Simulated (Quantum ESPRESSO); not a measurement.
**Rb3SeF (invented, antiperovskite type): band edges, effective masses and transport**

Aim: where do the bands of Rb3SeF (invented, antiperovskite type) have their extrema, how heavy are electrons and holes, and what Seebeck coefficient follows?

Calculated with Quantum ESPRESSO 7.5; DFT PBEsol, scalar-relativistic, plane waves, GBRV ultrasoft pseudopotentials.

**1. The structure**

Symmetry: Pm-3m, No. 221, cubic system. Conventional cell: a = 7.000 Å, b = 7.000 Å, c = 7.000 Å, α = 90.00°, β = 90.00°, γ = 90.00°. Nearest to Se lie 6 Rb at 3.50 Å. Nearest to Rb lie 2 Se at 3.50 Å. Farther neighbours and most contacts between anions are not listed.

**2. A first look on a coarse mesh**

A cheap first run: it tells metal from semiconductor and sets the mesh and the occupations of what follows.

Contents of probe.in:

```
 &control
    calculation='scf',
    prefix='x',
    outdir='./tmp',
    pseudo_dir='./pseudo',
    tprnfor=.true.,
    tstress=.true.,
    verbosity='high',
 /
 &system
    ibrav=0,
    nat=5,
    ntyp=3,
    ecutwfc=45.0,
    ecutrho=270.0,
    occupations='smearing',
    smearing='gaussian',
    degauss=0.01,
 /
 &electrons
    conv_thr=1.0d-07,
    mixing_beta=0.7,
    electron_maxstep=100,
 /
ATOMIC_SPECIES
 F      18.9984  F.upf
 Se     78.9710  Se.upf
 Rb     85.4678  Rb.upf
CELL_PARAMETERS angstrom
     7.000000000    0.000000000    0.000000000
     0.000000000    7.000000000    0.000000000
     0.000000000    0.000000000    7.000000000
ATOMIC_POSITIONS crystal
 F      0.000000000   0.000000000   0.000000000
 Se     0.500000000   0.500000000   0.500000000
 Rb     0.500000000   0.500000000   0.000000000
 Rb     0.500000000   0.000000000   0.500000000
 Rb     0.000000000   0.500000000   0.500000000
K_POINTS automatic
 4 4 4 0 0 0
```

Command:

```sh
OMP_NUM_THREADS=1 mpirun -n 4 pw.x -nk 4 -in probe.in > probe.out
```

Log:

```text
Program PWSCF v.7.5

     This program is part of the open-source Quantum ESPRESSO suite
     for quantum simulation of materials; please cite
         "P. Giannozzi et al., J. Phys.:Condens. Matter 21 395502 (2009);
         "P. Giannozzi et al., J. Phys.:Condens. Matter 29 465901 (2017);
         "P. Giannozzi et al., J. Chem. Phys. 152 154105 (2020);
     in publications or presentations arising from this work. More details at

     Message from routine setup:
     using ibrav=0 with symmetry is DISCOURAGED, use correct ibrav instead

     G-vector sticks info
     --------------------
     sticks:   dense  smooth     PW     G-vecs:    dense   smooth      PW
     Sum        3761    2509    697               173541    94341   13997

     Using Slab Decomposition

     bravais-lattice index     =            0
     lattice parameter (alat)  =      13.2281  a.u.
     unit-cell volume          =    2314.6787 (a.u.)^3
     number of atoms/cell      =            5
     number of atomic types    =            3
     number of electrons       =        40.00
     number of Kohn-Sham states=           24
     kinetic-energy cutoff     =      45.0000  Ry
     charge density cutoff     =     270.0000  Ry
     scf convergence threshold =      1.0E-07
     mixing beta               =       0.7000
     number of iterations used =            8  plain     mixing
     Exchange-correlation= SLA  PW   PSX  PSC
                           (   1   4  10   8   0   0   0)

     celldm(1)=  13.228083  celldm(2)=   0.000000  celldm(3)=   0.000000
     celldm(4)=   0.000000  celldm(5)=   0.000000  celldm(6)=   0.000000

     crystal axes: (cart. coord. in units of alat)
               a(1) = (   1.000000   0.000000   0.000000 )
               a(2) = (   0.000000   1.000000   0.000000 )
               a(3) = (   0.000000   0.000000   1.000000 )

     reciprocal axes: (cart. coord. in units 2 pi/alat)
               b(1) = (  1.000000  0.000000  0.000000 )
               b(2) = (  0.000000  1.000000  0.000000 )
               b(3) = (  0.000000  0.000000  1.000000 )

     PseudoPot. # 1 for F  read from file:
     ./pseudo/F.upf
     Pseudo is Ultrasoft, Zval =  7.0
     Using radial grid of  799 points,  4 beta functions with:
                l(1) =   0
                l(2) =   0
                l(3) =   1
                l(4) =   1
     Q(r) pseudized with  8 coefficients,  rinner =    0.950   0.950   0.950

     PseudoPot. # 2 for Se read from file:
     ./pseudo/Se.upf
     Pseudo is Ultrasoft + core correction, Zval =  6.0
     Using radial grid of  877 points,  6 beta functions with:
                l(1) =   0
                l(2) =   0
                l(3) =   1
                l(4) =   1
                l(5) =   2
                l(6) =   2
     Q(r) pseudized with  8 coefficients,  rinner =    1.300   1.300   1.300
                                                       1.300   1.300

     PseudoPot. # 3 for Rb read from file:
     ./pseudo/Rb.upf
     Pseudo is Ultrasoft + core correction, Zval =  9.0
     Using radial grid of  881 points,  6 beta functions with:
                l(1) =   0
                l(2) =   0
                l(3) =   1
                l(4) =   1
                l(5) =   2
                l(6) =   2
     Q(r) pseudized with  8 coefficients,  rinner =    1.900   1.900   1.900
                                                       1.900   1.900

     atomic species   valence    mass     pseudopotential
     F                 7.00    18.99840     F ( 1.00)
     Se                6.00    78.97100     Se( 1.00)
     Rb                9.00    85.46780     Rb( 1.00)

     48 Sym. Ops., with inversion, found

                                    s                        frac. trans.

      isym =  1     identity

 cryst.   s( 1) = (     1          0          0      )
                  (     0          1          0      )
                  (     0          0          1      )

 cart.    s( 1) = (  1.0000000  0.0000000  0.0000000 )
                  (  0.0000000  1.0000000  0.0000000 )
                  (  0.0000000  0.0000000  1.0000000 )

      isym =  2     180 deg rotation - cart. axis [0,0,1]

 cryst.   s( 2) = (    -1          0          0      )
                  (     0         -1          0      )
                  (     0          0          1      )

 cart.    s( 2) = ( -1.0000000  0.0000000  0.0000000 )
                  (  0.0000000 -1.0000000  0.0000000 )
                  (  0.0000000  0.0000000  1.0000000 )

      isym =  3     180 deg rotation - cart. axis [0,1,0]

 cryst.   s( 3) = (    -1          0          0      )
                  (     0          1          0      )
                  (     0          0         -1      )

 cart.    s( 3) = ( -1.0000000  0.0000000  0.0000000 )
                  (  0.0000000  1.0000000  0.0000000 )
                  (  0.0000000  0.0000000 -1.0000000 )

      isym =  4     180 deg rotation - cart. axis [1,0,0]

 cryst.   s( 4) = (     1          0          0      )
                  (     0         -1          0      )
                  (     0          0         -1      )

 cart.    s( 4) = (  1.0000000  0.0000000  0.0000000 )
                  (  0.0000000 -1.0000000  0.0000000 )
                  (  0.0000000  0.0000000 -1.0000000 )

      isym =  5     180 deg rotation - cart. axis [1,1,0]

 cryst.   s( 5) = (     0          1          0      )
[...]
cart.    s( 5) = (  0.0000000  1.0000000  0.0000000 )
[...]
isym =  6     180 deg rotation - cart. axis [1,-1,0]

 cryst.   s( 6) = (     0         -1          0      )
[...]
cart.    s( 6) = (  0.0000000 -1.0000000  0.0000000 )
[...]
isym =  7      90 deg rotation - cart. axis [0,0,-1]

 cryst.   s( 7) = (     0         -1          0      )
[...]
cart.    s( 7) = (  0.0000000  1.0000000  0.0000000 )
[...]
isym =  8      90 deg rotation - cart. axis [0,0,1]

 cryst.   s( 8) = (     0          1          0      )
[...]
cart.    s( 8) = (  0.0000000 -1.0000000  0.0000000 )
[...]
isym =  9     180 deg rotation - cart. axis [1,0,1]

 cryst.   s( 9) = (     0          0          1      )
[...]
cart.    s( 9) = (  0.0000000  0.0000000  1.0000000 )
[...]
isym = 10     180 deg rotation - cart. axis [-1,0,1]

 cryst.   s(10) = (     0          0         -1      )
[...]
cart.    s(10) = (  0.0000000  0.0000000 -1.0000000 )
[...]
-11.4622 -11.4608 -11.3258 -11.2655 -11.2655 -10.2035  -0.4982  -0.2666
    -0.2666  -0.2477  -0.2012  -0.2012   1.7299   3.3300   3.8266   4.1751

     occupation numbers
     1.0000   1.0000   1.0000   1.0000   1.0000   1.0000   1.0000   1.0000
     1.0000   1.0000   1.0000   1.0000   1.0000   1.0000   1.0000   1.0000
     1.0000   1.0000   1.0000   1.0000   0.0000   0.0000   0.0000   0.0000

          k = 0.0000 0.0000-0.5000 ( 11804 PWs)   bands (ev):

   -27.3144 -27.3126 -27.3109 -18.4215 -11.4727 -11.4699 -11.4699 -11.4659
   -11.4659 -11.4612 -11.3826 -11.2674 -11.2674 -10.1243  -0.7288  -0.2671
    -0.2535  -0.2535  -0.2338  -0.2338   2.2512   2.7460   4.2348   4.2348

     occupation numbers
     1.0000   1.0000   1.0000   1.0000   1.0000   1.0000   1.0000   1.0000
[...]
k = 0.0000 0.2500 0.2500 ( 11786 PWs)   bands (ev):

[...]
occupation numbers
[...]
k = 0.0000 0.2500-0.5000 ( 11826 PWs)   bands (ev):

[...]
occupation numbers
[...]
k = 0.0000-0.5000-0.5000 ( 11808 PWs)   bands (ev):

[...]
occupation numbers
[...]
k = 0.2500 0.2500 0.2500 ( 11785 PWs)   bands (ev):

[...]
occupation numbers
[...]
k = 0.2500 0.2500-0.5000 ( 11808 PWs)   bands (ev):

[...]
occupation numbers
[...]
k = 0.2500-0.5000-0.5000 ( 11816 PWs)   bands (ev):

[...]
occupation numbers
[...]
1.0000   1.0000   1.0000   1.0000   1.0000   1.0000   1.0000   1.0000
     1.0000   1.0000   1.0000   1.0000   0.0000   0.0000   0.0000   0.0000

          k =-0.5000-0.5000-0.5000 ( 11752 PWs)   bands (ev):

   -27.3126 -27.3126 -27.3126 -18.4215 -11.6105 -11.4959 -11.4959 -11.4959
   -11.4370 -11.4370 -11.4370 -11.2254 -11.2254  -9.8792  -0.7831  -0.7831
    -0.7831  -0.2455  -0.2455  -0.2455   3.9016   3.9190   3.9190   3.9190

     occupation numbers
     1.0000   1.0000   1.0000   1.0000   1.0000   1.0000   1.0000   1.0000
     1.0000   1.0000   1.0000   1.0000   1.0000   1.0000   1.0000   1.0000
     1.0000   1.0000   1.0000   1.0000   0.0000   0.0000   0.0000   0.0000

     the Fermi energy is     0.8176 ev

!    total energy              =    -251.43564932 Ry
     estimated scf accuracy    <          3.2E-09 Ry
     smearing contrib. (-TS)   =      -0.00000000 Ry
     internal energy E=F+TS    =    -251.43564932 Ry

     The total energy is F=E-TS. E is the sum of the following terms:
     one-electron contribution =    -133.65956460 Ry
     hartree contribution      =      75.54853533 Ry
     xc contribution           =     -77.48191785 Ry
     ewald contribution        =    -115.84270220 Ry

     convergence has been achieved in   9 iterations

     negative rho (up, down):  2.127E-01 0.000E+00

     Forces acting on atoms (cartesian axes, Ry/au):

     atom    1 type  1   force =     0.00000000    0.00000000    0.00000000
     atom    2 type  2   force =     0.00000000    0.00000000    0.00000000
     atom    3 type  3   force =     0.00000000    0.00000000    0.00000000
     atom    4 type  3   force =     0.00000000    0.00000000    0.00000000
     atom    5 type  3   force =     0.00000000    0.00000000    0.00000000
     The non-local contrib.  to forces
     atom    1 type  1   force =     0.00000000    0.00000000    0.00000000
     atom    2 type  2   force =     0.00000000    0.00000000    0.00000000
     atom    3 type  3   force =     0.00000000    0.00000000    0.00000000
     atom    4 type  3   force =     0.00000000    0.00000000    0.00000000
     atom    5 type  3   force =     0.00000000    0.00000000    0.00000000
     The ionic contribution  to forces
     atom    1 type  1   force =    -0.00000000   -0.00000000   -0.00000000
     atom    2 type  2   force =     0.00000000    0.00000000    0.00000000
     atom    3 type  3   force =     0.00000000    0.00000000   -0.00000000
     atom    4 type  3   force =     0.00000000   -0.00000000    0.00000000
     atom    5 type  3   force =    -0.00000000    0.00000000    0.00000000
     The local contribution  to forces
     atom    1 type  1   force =     0.00000000    0.00000000    0.00000000
[...]
The core correction contribution to forces
[...]
The Hubbard contrib.    to forces
[...]
atom    3 type  3   force =     0.00000000    0.00000000    0.00000000
     atom    4 type  3   force =     0.00000000    0.00000000    0.00000000
     atom    5 type  3   force =     0.00000000    0.00000000    0.00000000
     The SCF correction term to forces
     atom    1 type  1   force =     0.00000000   -0.00000000   -0.00000000
     atom    2 type  2   force =    -0.00000000    0.00000000    0.00000000
     atom    3 type  3   force =     0.00000000   -0.00000000    0.00000000
     atom    4 type  3   force =     0.00000000   -0.00000000   -0.00000000
     atom    5 type  3   force =     0.00000000   -0.00000000   -0.00000000

     Total force =     0.000000     Total SCF correction =     0.000000

     Computing stress (Cartesian axis) and pressure

     negative rho (up, down):  2.127E-01 0.000E+00
          total   stress  (Ry/bohr**3)                   (kbar)     P=      -14.72
  -0.00010009   0.00000000   0.00000000          -14.72        0.00        0.00
   0.00000000  -0.00010009   0.00000000            0.00      -14.72        0.00
   0.00000000   0.00000000  -0.00010009            0.00        0.00      -14.72

     kinetic stress (kbar)   3136.57      0.00      0.00
                                0.00   3136.57      0.00
                                0.00      0.00   3136.57

     local   stress (kbar)  -3457.31      0.00     -0.00
                                0.00  -3457.31     -0.00
                               -0.00     -0.00  -3457.31

     nonloc. stress (kbar)   2108.64      0.00      0.00
                                0.00   2108.64      0.00
                                0.00      0.00   2108.64

     hartree stress (kbar)   1600.45      0.00      0.00
                                0.00   1600.45      0.00
                                0.00      0.00   1600.45

     exc-cor stress (kbar)   1773.28     -0.00     -0.00
                               -0.00   1773.28      0.00
                               -0.00      0.00   1773.28

     corecor stress (kbar)  -2722.30     -0.00     -0.00
                               -0.00  -2722.30     -0.00
                               -0.00     -0.00  -2722.30

     ewald   stress (kbar)  -2454.06     -0.00     -0.00
                               -0.00  -2454.06     -0.00
                               -0.00     -0.00  -2454.06

     hubbard stress (kbar)      0.00      0.00      0.00
                                0.00      0.00      0.00
                                0.00      0.00      0.00

     DFT-D   stress (kbar)      0.00      0.00      0.00
[...]
XDM     stress (kbar)      0.00      0.00      0.00
[...]
dft-nl  stress (kbar)      0.00      0.00      0.00
                                0.00      0.00      0.00
                                0.00      0.00      0.00

     TS-vdW  stress (kbar)      0.00      0.00      0.00
                                0.00      0.00      0.00
                                0.00      0.00      0.00

     MDB     stress (kbar)      0.00      0.00      0.00
                                0.00      0.00      0.00
                                0.00      0.00      0.00

     3D-RISM stress (kbar)      0.00      0.00      0.00
                                0.00      0.00      0.00
                                0.00      0.00      0.00

     Writing all to output data dir ./tmp/x.save/ :
     XML data file, charge density, pseudopotentials, collected wavefunctions

   JOB DONE.
```

It took 22 s on 4 MPI ranks of Arm Neoverse V2, shared host; peak memory 0.32 GiB; 87 s of CPU time.

This step gave:

```yaml
free_energy: -3420.9563 eV
energy_per_atom: -684.1913 eV
volume_per_atom: 68.60 Å³
pressure: -1.472 GPa
gap_on_the_ground_state_mesh: 1.587 eV
```

The cell starts stretched (-1.5 GPa), and the mesh shows a gap of 1.59 eV.

(Part 1 of 5 ends here.)

[Launcher and loader lines and one remark on files are left out of these logs.]

[Logs are printed without paths, hosts, clocks, repeated set-up lines and the standing remarks that a program may print on its own settings, such as how far it seeks lower states.]

[Hosts, paths, dates, database ids (printed as entryN), source tags and the programs' standing remarks are cut or masked in the printed files.]
